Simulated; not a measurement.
## Sr2CoCl2O2 in the K2NiF4 structure: Coulomb interactions for a low-energy model

How strongly does the rest of the crystal screen the Co shell of Sr2CoCl2O2 in the K2NiF4 structure?

Main program and level: unnamed code; LDA, without spin polarisation; plane waves, no spin–orbit coupling.

### 1. Starting point

The structure is tetragonal, space group I4/mmm (No. 139). The conventional cell has a = 4.078 Å, b = 4.078 Å, c = 15.512 Å, α = 90.00°, β = 90.00°, γ = 90.00°. Nearest to Sr lie 4 O at 2.62 Å and 5 Cl at 3.10 to 3.33 Å and 1 Sr at 3.30 Å and 4 Co at 3.32 Å. Nearest to Co lie 4 O at 2.04 Å and 2 Cl at 2.78 Å. Nearest to O lie 2 Co at 2.04 Å and 4 Sr at 2.62 Å. Nearest to Cl lie 1 Co at 2.78 Å and 5 Sr at 3.10 to 3.33 Å. K2NiF4 prototype, lattice guessed from radii. Farther neighbours and most contacts between anions are not listed.

This cell was built for the study (K2NiF4 prototype, lattice guessed from radii), not taken from an experiment; the compound need not form in this structure.

The cell was relaxed beforehand under PBE with U = 2.27 eV on Co d, ortho-atomic projectors, from parallel moments.

### 2. The self-consistent run

Constrained RPA removes the screening that the model will treat itself, so the target bands must be set apart from the rest. This run gives the bands on the mesh of the screening.

File input.yaml:

```yaml
crystal:
  lattice:
    - [-2.038763165, 2.038763165, 7.755993851]
    - [2.038763165, -2.038763165, 7.755993851]
    - [2.038763165, 2.038763165, -7.755993851]
  atoms:
    - { symbol: Sr, position: [0.393606023, 0.393606023, 0.0] }
    - { symbol: Sr, position: [0.606393977, 0.606393977, 0.0] }
    - { symbol: Co, position: [0.0, 0.0, 0.0] }
    - { symbol: O, position: [0.0, 0.5, 0.5] }
    - { symbol: O, position: [0.5, 0.0, 0.5] }
    - { symbol: Cl, position: [0.178982081, 0.178982081, 0.0] }
    - { symbol: Cl, position: [0.821017919, 0.821017919, 0.0] }
kpoints:
  mp_grid: { grid: [5, 5, 5] }
hamiltonian:
  xc: lda
scf:
  occupations: { method: fermi_dirac, width: 0.1 }
  n_extra_bands: 16
output:
  eigenvalues: true
  hubbard:
    sites: [{ species: Co, l: d }, { species: Cl, l: p }, { species: O, l: p }]
    band_weights: true
  write_density: true
  write_potential: true
  elf: true
  volumetric_format: npy
magnetization:
  spin_polarized: false
```

Launch:

```console
$ dft run input.yaml --threads 4 --pin off --max-ram 8192MiB --backend cpu --events-out ev --progress --plain --runs-dir out
```

Numbers of over 12 decimals in the logs are rounded to 6 here.

The program printed:

```text
basis.fft_grid_basis auto: the FFT boxes are laid along the combinations [[1, -1, 0], [0, 1, 0], [1, 0, 1]] of the cell's own vectors, 5.766, 8.275 and 4.078 Å long. The dense box has 40×60×30 points. Along the cell's own vectors, as sized, it would have 60×60×60, 3.00 times as many. Of the 16 symmetry operations that the crystal satisfies within crystal.symmetry.tolerance (time reversal apart; of a slab, those that  [...]
scf.n_extra_bands = 16 over 32 filled bands (N_el = 63.0): the run solves 48 bands
Engine: dft, aarch64-unknown-linux-gnu
Pseudopotentials: kind: paw
Pseudopotential: Sr, paw, valence charge 10, recommended cutoff 420 eV (normal), Sr.paw
Pseudopotential: Co, paw, valence charge 17, recommended cutoff 420 eV (normal), Co.paw
Pseudopotential: O, paw, valence charge 6, recommended cutoff 420 eV (normal), O.paw
Pseudopotential: Cl, paw, valence charge 7, recommended cutoff 420 eV (normal), Cl.paw
Functional definition: SPW92
  exchange = slater_x
  correlation = pw_c
Crystal: 7 atoms, lattice volume = 128.953 Å³
Basis set: ecut = 420 eV, 2509 PW (Γ), FFT grids on a1−a2, a2, a1+a3
Bands: 48, of which v1, the nominal top of the filled ones, is band 32 counted from 1 (31 counted from 0)
Symmetry: 16 space group operations
Space group: I4/mmm (ITA 139), of the structure as read, at distance tolerance 5.1e-5 Å
k-points: 18 of 125
Non-local potential: Sr, projectors of the file, l = 0: 3, l = 1: 2, l = 2: 2
Non-local potential: Co, projectors of the file, l = 0: 3, l = 1: 2, l = 2: 3, l = 3: 1
Non-local potential: O, projectors of the file, l = 0: 2, l = 1: 2, l = 2: 1
Non-local potential: Cl, projectors of the file, l = 0: 2, l = 1: 2, l = 2: 2
PAW form: soft (Blöchl's): semilocal exchange-correlation on the pseudo side does not see the compensation charge
PAW frozen core: Sr, regenerated for the run's functional, and the local potential with it (the file was generated under x = pbe(κ = 0.804, μ = 0.219515), c = pbe(β = 0.066725))
PAW frozen core: Co, regenerated for the run's functional, and the local potential with it (the file was generated under x = pbe(κ = 0.804, μ = 0.219515), c = pbe(β = 0.066725))
PAW frozen core: O, regenerated for the run's functional, and the local potential with it (the file was generated under x = pbe(κ = 0.804, μ = 0.219515), c = pbe(β = 0.066725))
PAW frozen core: Cl, regenerated for the run's functional, and the local potential with it (the file was generated under x = pbe(κ = 0.804, μ = 0.219515), c = pbe(β = 0.066725))
PAW one-centre angular grid: Sr, 110 points (default); XC on 64 Gauss nodes
PAW one-centre angular grid: Co, 590 points (default); XC on 64 Gauss nodes
PAW one-centre angular grid: O, 110 points (default); XC on 64 Gauss nodes
[...]
SCF iter   7: F=—  HF=-15159.325441 eV  |F-HF|=—  |Δ(HF+E_count)|=   5.62e-4  Δρ=1.32e-3  dr2=1.89e-3  ethr=1.02e-5  ⟨swp⟩=1.2  Hψ=785  notcnv=0  defer=123
SCF iter   8: F=—  HF=-15159.325249 eV  |F-HF|=—  |Δ(HF+E_count)|=   1.92e-4  Δρ=5.06e-4  dr2=3.83e-4  ethr=2.99e-6  ⟨swp⟩=2.0  Hψ=785  notcnv=0  defer=123
SCF iter   9: F=—  HF=-15159.325174 eV  |F-HF|=—  |Δ(HF+E_count)|=   7.50e-5  Δρ=1.74e-4  dr2=3.05e-5  ethr=6.09e-7  ⟨swp⟩=2.0  Hψ=789  notcnv=0  defer=123
SCF iter  10: F=—  HF=-15159.325165 eV  |F-HF|=—  |Δ(HF+E_count)|=   9.34e-6  Δρ=7.23e-5  dr2=6.70e-6  ethr=4.83e-8  ⟨swp⟩=2.2  Hψ=1068  notcnv=0  defer=123
SCF iter  11: F=—  HF=-15159.325164 eV  |F-HF|=—  |Δ(HF+E_count)|=   1.14e-6  Δρ=1.43e-5  dr2=1.48e-7  ethr=1.06e-8  ⟨swp⟩=2.2  Hψ=924  notcnv=0  defer=123
SCF iter  12: F=-15159.325164 eV  HF=-15159.325164 eV  |F-HF|=9.15e-9  |Δ(HF+E_count)|=   7.98e-9  Δρ=4.76e-6  dr2=1.22e-8  ethr=1.59e-10  ⟨swp⟩=10.3  Hψ=3413  notcnv=0
SCF 1 converged in 12 iterations: F = -15159.325164 eV  dr2 = 1.22e-8
[...]
SCF converged after 12 iterations
Free energy (F): -15159.325164 eV
Harris-Foulkes:  -15159.325164 eV  (|F-HF|=9.15e-9)
Internal energy: -15159.059521 eV  (E = F + TS)
E sigma→0 (E₀):  -15159.192342 eV
Entropy (-TS):   -0.265642 eV (-37.949 meV/atom)
Fermi energy:    8.336059 eV
--- Per-component energies (eV) ---
  E_band       = -580.069403
  E_kinetic    = 1604.859284
  E_local      = -8295.038923  (includes V_loc(G=0)·N_el)
  E_nonlocal   = 1039.735361
  E_hartree    = 3336.071003
  E_xc         = -854.840633
  E_vxc        = -953.998061  (∫ρ·V_xc dr)
  E_paw        = -8192.524524  (= ΣΔE_a)
  E_vpaw       = -647.774671  (= ΣTr[D̂ρ^β])
  E_aug_tail   = 0.005173  (compensation charges beyond the density's cutoff)
  E_ewald      = -3798.907611
  E_core_change = 1.581348  (= ΣΔE_core)
  E_smearing   = -0.265642  (= −TS)
  E_closure    = -0.000000  (closes the sum)
  Σ components = -15159.325164   (vs F -15159.325164, Δ=0.00e0)
--- Band table (eV; the first three rows and the last of 18) ---
  k-point 0: bands = [... 28 lower, 7.0688, 7.4234, 7.4234, 7.7521, 8.0022, 10.7319, 11.3343, 11.7190, ... 12 higher]
  k-point 1: bands = [... 28 lower, 7.7375, 7.7567, 7.7938, 8.1354, 8.8673, 12.1830, 12.4915, 12.5570, ... 12 higher]
  k-point 2: bands = [... 28 lower, 8.2192, 8.3052, 8.3207, 8.3300, 10.4214, 12.5197, 12.7843, 12.9406, ... 12 higher]
  k-point 17: bands = [... 28 lower, 7.4522, 7.5477, 7.7578, 8.0095, 8.4220, 11.4252, 11.5410, 12.0489, ... 12 higher]
--- Occupation matrices: 5 shells (Löwdin-built; ε = 2.00e-2, provisional) ---
  Co2 d_3D: site group D4h (4/mmm)
  Co2 d_3D -      Tr n = 3.8503  λ = 0.460 0.764 0.859 0.859 0.909  [x2-y2 1.00 B1g(1.00) | z2 1.00 A1g(1.00) | 2× xz 0.50 Eg(1.00) | xy 1.00 B2g(1.00)]
  O3 p_2P: site group D2h (mmm)
  O3 p_2P -      Tr n = 2.6026  λ = 0.775 0.906 0.922  [x 1.00 B2u(1.00) | 2× z 0.50 B1u(0.50)]
  O4 p_2P: site group D2h (mmm)
  O4 p_2P -      Tr n = 2.6026  λ = 0.775 0.906 0.922  [y 1.00 B2u(1.00) | 2× z 0.50 B1u(0.50)]
  Cl5 p_3P: site group C4v (4mm)
  Cl5 p_3P -      Tr n = 2.8573  λ = 0.939 0.959 0.959  [3× z 0.33 E(0.67)]
  Cl6 p_3P: site group C4v (4mm)
  Cl6 p_3P -      Tr n = 2.8573  λ = 0.939 0.959 0.959  [3× z 0.33 E(0.67)]
  Tr n, λ and their labels are of the run-group-symmetrised matrices; stabiliser: 32 of 32 elements of G0×{1,Θ} (closed), max defect 2.1e-15 at τ = 4.2e-3
```

The job ended after 2.8 s (4 threads of Arm Neoverse V2, shared host; peak memory 0.49 GiB; 10 s of CPU time).

Groups of bands that stay apart from their neighbours at every point of the mesh, lie near the Fermi energy and have the count of the wanted orbitals are tried as targets.

Valence density in the ac plane of the conventional cell at fractional y = 0.000, with atoms of Sr and Co and O and Cl within 0.2 Å of it. It is the smooth field of the valence electrons, not physical close to the nuclei.

Ten steps, logarithmic in the rise over the least value, from '0' (0 e/Å³) to '9' (30 e/Å³), each cell a mean:
```
87312355431258
11100111100011
21100000000112
33321000001233
23321000001333
32110000000122
00000000000000
11000000000011
44310000001234
44421000001344
33211122211123
00012466531000
11012355431001
44311111111234
44420000001344
43210000000234
00000000000000
10000000000000
33210000000123
23321000001343
33210000001233
11100000000011
32101122210113
98422466532269
```
Columns run along a (4.1 Å), rows up along c (15.5 Å), edges of the conventional cell, whose origin can differ from the input's. Atoms in or near the plane, at fractional coordinates: Sr at (0.00, 0.39), Sr at (0.00, 0.61), Co at (0.00, 0.00), O at (0.50, 0.00), O at (0.50, 0.50), Cl at (0.00, 0.18), Cl at (0.00, 0.82).

ELF in the ac plane of the conventional cell at fractional y = 0.000, with atoms of Sr and Co and O and Cl within 0.2 Å of it. It is the smooth field of the valence electrons, not physical close to the nuclei.

Values, 24 rows by 14 columns, each cell a mean:
```
0.67 0.50 0.22 0.14 0.49 0.73 0.73 0.70 0.75 0.67 0.30 0.14 0.33 0.60
0.17 0.16 0.13 0.11 0.19 0.36 0.49 0.53 0.45 0.29 0.14 0.12 0.14 0.16
0.59 0.57 0.49 0.35 0.18 0.08 0.06 0.06 0.06 0.11 0.25 0.42 0.53 0.58
0.66 0.78 0.84 0.79 0.59 0.28 0.06 0.03 0.12 0.41 0.70 0.83 0.83 0.73
0.53 0.73 0.85 0.83 0.67 0.35 0.07 0.03 0.16 0.49 0.76 0.85 0.82 0.64
0.84 0.83 0.77 0.61 0.35 0.13 0.03 0.01 0.05 0.20 0.47 0.69 0.80 0.84
0.34 0.31 0.23 0.12 0.04 0.02 0.02 0.02 0.02 0.03 0.07 0.17 0.26 0.33
0.42 0.37 0.25 0.10 0.03 0.02 0.03 0.03 0.02 0.02 0.05 0.16 0.31 0.40
0.65 0.77 0.79 0.57 0.17 0.03 0.02 0.03 0.02 0.06 0.32 0.70 0.80 0.72
0.27 0.61 0.83 0.68 0.22 0.07 0.11 0.13 0.09 0.09 0.41 0.79 0.78 0.45
0.74 0.70 0.53 0.26 0.25 0.47 0.64 0.66 0.58 0.37 0.20 0.37 0.62 0.73
0.13 0.10 0.11 0.34 0.69 0.81 0.69 0.58 0.75 0.79 0.56 0.20 0.09 0.12
0.29 0.23 0.15 0.26 0.60 0.78 0.75 0.70 0.78 0.74 0.46 0.17 0.17 0.26
0.71 0.76 0.68 0.36 0.18 0.32 0.49 0.53 0.43 0.24 0.21 0.52 0.74 0.75
0.23 0.60 0.83 0.71 0.24 0.05 0.05 0.06 0.05 0.08 0.45 0.81 0.78 0.42
0.75 0.77 0.70 0.44 0.12 0.03 0.02 0.03 0.02 0.04 0.23 0.58 0.75 0.76
0.25 0.21 0.13 0.05 0.02 0.02 0.02 0.03 0.02 0.02 0.03 0.08 0.17 0.24
0.53 0.48 0.38 0.22 0.08 0.03 0.02 0.01 0.02 0.04 0.13 0.29 0.43 0.51
0.83 0.84 0.82 0.71 0.47 0.19 0.04 0.02 0.08 0.29 0.59 0.77 0.84 0.84
0.45 0.70 0.85 0.84 0.69 0.37 0.08 0.03 0.17 0.51 0.78 0.86 0.81 0.59
0.75 0.80 0.81 0.72 0.49 0.21 0.05 0.03 0.10 0.32 0.61 0.77 0.82 0.78
0.43 0.40 0.34 0.23 0.12 0.09 0.12 0.13 0.11 0.10 0.16 0.28 0.37 0.42
0.22 0.19 0.14 0.12 0.27 0.49 0.63 0.67 0.59 0.41 0.18 0.12 0.16 0.20
0.83 0.63 0.26 0.15 0.53 0.75 0.66 0.58 0.71 0.71 0.33 0.14 0.40 0.75
```
Columns run along a (4.1 Å), rows up along c (15.5 Å), edges of the conventional cell, whose origin can differ from the input's. Atoms in or near the plane, at fractional coordinates: Sr at (0.00, 0.39), Sr at (0.00, 0.61), Co at (0.00, 0.00), O at (0.50, 0.00), O at (0.50, 0.50), Cl at (0.00, 0.18), Cl at (0.00, 0.82).

### 3. Target: d shell, bands v4 to c1 (loose bound)

The whole shell is the model, so no transition inside it screens. The screening is solved for all empty bands at once, to a loose bound.

Edit input.yaml of step 2 so:

```diff
@@ -22,9 +22,7 @@
   eigenvalues: true
-  hubbard:
-    sites: [{ species: Co, l: d }, { species: Cl, l: p }, { species: O, l: p }]
-    band_weights: true
-  write_density: true
-  write_potential: true
-  elf: true
-  volumetric_format: npy
+  crpa:
+    kmesh: [5, 5, 5]
+    target_bands: [v4, c1]
+    projections: [{ species: Co, l: d }]
+    accuracy: low
 magnetization:
```

The program printed:

```text
[...]
Crystal: 7 atoms, lattice volume = 128.953 Å³
Basis set: ecut = 420 eV, 2509 PW (Γ)
Bands: 48, of which v1, the nominal top of the filled ones, is band 32 counted from 1 (31 counted from 0)
Symmetry: 16 space group operations
[...]
k-points: 18 of 125
[...]
SCF iter   1: F=—  HF=-15159.413085 eV  |F-HF|=—  |Δ(HF+E_count)|=         —  Δρ=2.06e-2  dr2=4.25e-1  ethr=1.77e-3  ⟨swp⟩=7.4  Hψ=4378  notcnv=0  defer=85
[...]
SCF iter  12: F=-15159.325165 eV  HF=-15159.325165 eV  |F-HF|=7.74e-9  |Δ(HF+E_count)|=   6.83e-9  Δρ=4.40e-6  dr2=1.05e-8  ethr=1.59e-10  ⟨swp⟩=10.2  Hψ=3454  notcnv=0
SCF 1 converged in 12 iterations: F = -15159.325165 eV  dr2 = 1.05e-8
[...]
NSCF: frozen V_eff on 18 k-points
[...]
cRPA screening: q 1/125
cRPA screening: q 2/125
cRPA screening: q 6/125 (q-point 3)
cRPA screening: q 10/125 (q-point 6)
cRPA screening: q 18/125 (q-point 7)
cRPA screening: q 34/125 (q-point 8)
cRPA screening: q 42/125 (q-point 11)
cRPA screening: q 50/125 (q-point 12)
cRPA screening: q 66/125 (q-point 15)
cRPA screening: q 74/125 (q-point 32)
[...]
cRPA screening: q 108/125 (q-point 47)
cRPA screening: q 112/125 (q-point 48)
cRPA screening: q 120/125 (q-point 64)
cRPA screening: q 122/125 (q-point 68)
SCF converged after 12 iterations
Free energy (F): -15159.325165 eV
[...]
Internal energy: -15159.059523 eV  (E = F + TS)
E sigma→0 (E₀):  -15159.192344 eV
Entropy (-TS):   -0.265642 eV (-37.949 meV/atom)
Fermi energy:    8.336059 eV
[...]
--- Band table (eV; the first three rows and the last of 18) ---
  k-point 0: bands = [... 28 lower, 7.0687, 7.4234, 7.4234, 7.7521, 8.0022, 10.7319, 11.3343, 11.7190, ... 12 higher]
  k-point 1: bands = [... 28 lower, 7.7375, 7.7567, 7.7938, 8.1354, 8.8673, 12.1830, 12.4915, 12.5570, ... 12 higher]
  k-point 2: bands = [... 28 lower, 8.2192, 8.3052, 8.3207, 8.3300, 10.4214, 12.5197, 12.7843, 12.9406, ... 12 higher]
  k-point 17: bands = [... 28 lower, 7.4522, 7.5477, 7.7578, 8.0095, 8.4220, 11.4252, 11.5410, 12.0489, ... 12 higher]
--- cRPA (band scheme, projected local orbitals): target bands 29..33 (1-based), 5 Wannier function(s), 5×5×5 mesh, 66 bands' worth read of 71 solved, ecut_chi 136.0 eV, v(q+G=0) probe_charge, pair densities all_electron ---
  bands read: the sum over 66 bands ends inside a degenerate multiplet in 2 slots, whose members it reads at an even weight; the widest, k=63: bands 66 to 67 (counted from 1) at 1/2 each
  χ-basis size per q: N_G = 454..475
  window electrons = 7.0000, filled by tetrahedron_uncorrected; constrained ε̄⁻¹(q = 0, 0) head = 0.264026; min gauge Gram eig = 0.5551
  Kanamori averages over each shell's own Wannier functions (sites counted from 0, functions from 1):
    Site 2, 3D, 5 of 5 d orbitals (Wannier functions 1, 2, 3, 4, 5; wannier90's mr 1, 2, 3, 4, 5):
      screened: U = 4.3801 eV, U' = 3.3431 eV, J = 0.4949 eV
      screened d-shell averages: U_bar = F0 = 3.5505 eV, J_bar = 0.7023 eV
      screened, to within: U = 8.1e-2 eV, U' = 8.1e-2 eV, J = 6.3e-3 eV
      screened d-shell averages, to within: U_bar = 7.0e-2 eV, J_bar = 8.9e-3 eV
      bare: V = 19.5047 eV, V' = 18.1409 eV, J = 0.6265 eV
      bare d-shell averages: V_bar = F0 = 18.4136 eV, J_bar = 0.8993 eV
  Hermiticity witness max|P − P†| over intra, direct and exchange elements: 1.24e-14 eV (screened), 5.32e-23 eV (bare)
  Reality witness max|Im| over intra, direct and exchange elements: 4.66e-20 eV (screened), 2.37e-19 eV (bare)
```

Wall time 23 min (4 threads); peak memory 1.4 GiB; 1.5 h of CPU time.

On average 80 % of these bands' weight lies on the d shell and 16 % on ligand p.

crpa.toml:

```text
format = "dft-crpa/5"
scheme = "band"
gauge = "projected_orbitals"
pair_densities = "all_electron"
channels = "unpolarised"
target_bands = [29, 33] # 1-based inclusive; [v4, c1]
n_wann = 5
kmesh = [5, 5, 5]
coulomb_singularity = "probe_charge" # how the value at q + G = 0 is made
n_bands = 66 # of the sum over states
n_bands_solved = 71 # n_bands and the guard bands above it
multiplets_cut = [{ ik = 63, bands_in_whole_multiplets = 65, multiplet_ends_at = 67 }, { ik = 92, bands_in_whole_multiplets = 65, multiplet_ends_at = 67 }] # where n_bands ends inside a multiplet, whose members the sum reads at an even weight
ecut_chi_ev = 136.0 # of the sum over states
n_g_chi_min = 454 # of the sum over states
n_g_chi_max = 475 # of the sum over states
occupation_method = "tetrahedron_uncorrected" # the fill of the pass's bands
window_electrons = 7.000000000000034
eps_inv_head = 0.26402631660044834 # over all bands where the run has bounds, under no bound itself
head_ev = 0.362833653549627 # what the value at q + G = 0 adds to the screened u_ev, u_prime_ev and u_bar_ev
gauge_min_gram_eig = 0.5551431245811802
accuracy = "low"
bounded_pairs = "on_site"
relative_bound_asked = 0.05 # of a bounded pair's interaction with itself less a negative term about q + G = 0
relative_bound = 0.04227281285817238 # the widest that a transfer ended at; inf where a lower bound tells none
atom_cut_share = 0.013265768949832427 # the most of relative_bound that the cut of the atoms' weakest response takes off q + G = 0
n_iterations_per_q = [2, 2, 2, 2, 2, 2, 2, 2, 2, 2, 2, 2, 2, 2, 2, 2, 2, 2, 2, 2, 2, 2, 2, 2, 2, 2, 2, 2, 2, 2, 2, 2, 2, 2, 1, 2, 2, 2, 2, 2, 2, 2, 2, 2, 2, 2, 2, 2, 2, 2, 2, 2, 2, 2, 2, 2, 2, 2, 2, 2, 2, 2, 2, 2, 2, 2, 2, 2, 2, 2, 2, 2, 2, 2, 2, 2, 2, 2, 2, 2, 2, 2, 2, 2, 2, 2, 2, 2, 2, 2, 2, 2, 2, 2, 2, 2, 2, 2, 2, 2, 2, 2, 2, 2, 2, 2, 2, 2, 2, 2, 2, 2, 2, 2, 2, 2, 2, 2, 2, 2, 2, 1, 2, 2, 2] # Sternheimer iterations of each transfer, or of the one that it is turned from
solved_q = [0, 1, 2, 5, 6, 7, 10, 11, 14, 31, 34, 38, 42, 43, 46, 47, 63, 67] # counted from 0 in that order: the transfers that were solved themselves
n_responses = 1183 # of points of the mesh and spins, over the transfers in solved_q
omitted_band_gap_ev = 16.366604729211783 # the levels above the bands read over the highest of their spin channel that holds electrons, at the least
largest_band_residual_ev = 5.36834516031681e-6
dielectric_floor = 0.9081255333392206 # under the dielectric matrices' eigenvalues off q + G = 0

[[shells]]
site = 2 # counted from 0, as a deck's `site` is
l = "d"
label = "3D" # of the pseudo-atomic shell
wannier_functions = [1, 2, 3, 4, 5] # counted from 1, as the tensor files' indices are
mr = [1, 2, 3, 4, 5] # each function's real harmonic by wannier90's number, 1 to 2l+1, in the order of wannier_functions

[shells.screened]
u_ev = 4.380134943985903
u_prime_ev = 3.343082912958058
j_ev = 0.49489109249035756
u_bar_ev = 3.550493319163627
j_bar_ev = 0.7023014986959265

[shells.screened_half_width]
u_ev = 0.08059545096107672
u_prime_ev = 0.0805340419667033
j_ev = 0.006212158000578844
u_bar_ev = 0.0699618590114126
j_bar_ev = 0.008870555987994876

[shells.bare]
v_ev = 19.504703426337322
v_prime_ev = 18.140855130150435
j_ev = 0.6264956603347034
v_bar_ev = 18.413624789387814
j_bar_ev = 0.8992653195720809
```

| shell | U (eV) | U′ (eV) | J (eV) | bare U (eV) | bare J (eV) |
| --- | --- | --- | --- | --- | --- |
| Co3 d | 4.38 | 3.34 | 0.49 | 19.50 | 0.63 |

(Continued in part 2 of 2.)

[Logs and program files are shortened in this print: banners, set-up blocks, solver, clock and traceback lines can be left out without a mark of their own.]

[Logs are printed without paths, hosts, clocks, repeated set-up lines and the standing remarks that a program may print on its own settings, such as how far it seeks lower states.]

[Hosts, paths, dates, database ids (printed as entryN), source tags and the programs' standing remarks are cut or masked in the printed files.]

[Where a cell is said to come from a database of computed structures, the database is the Materials Project.]
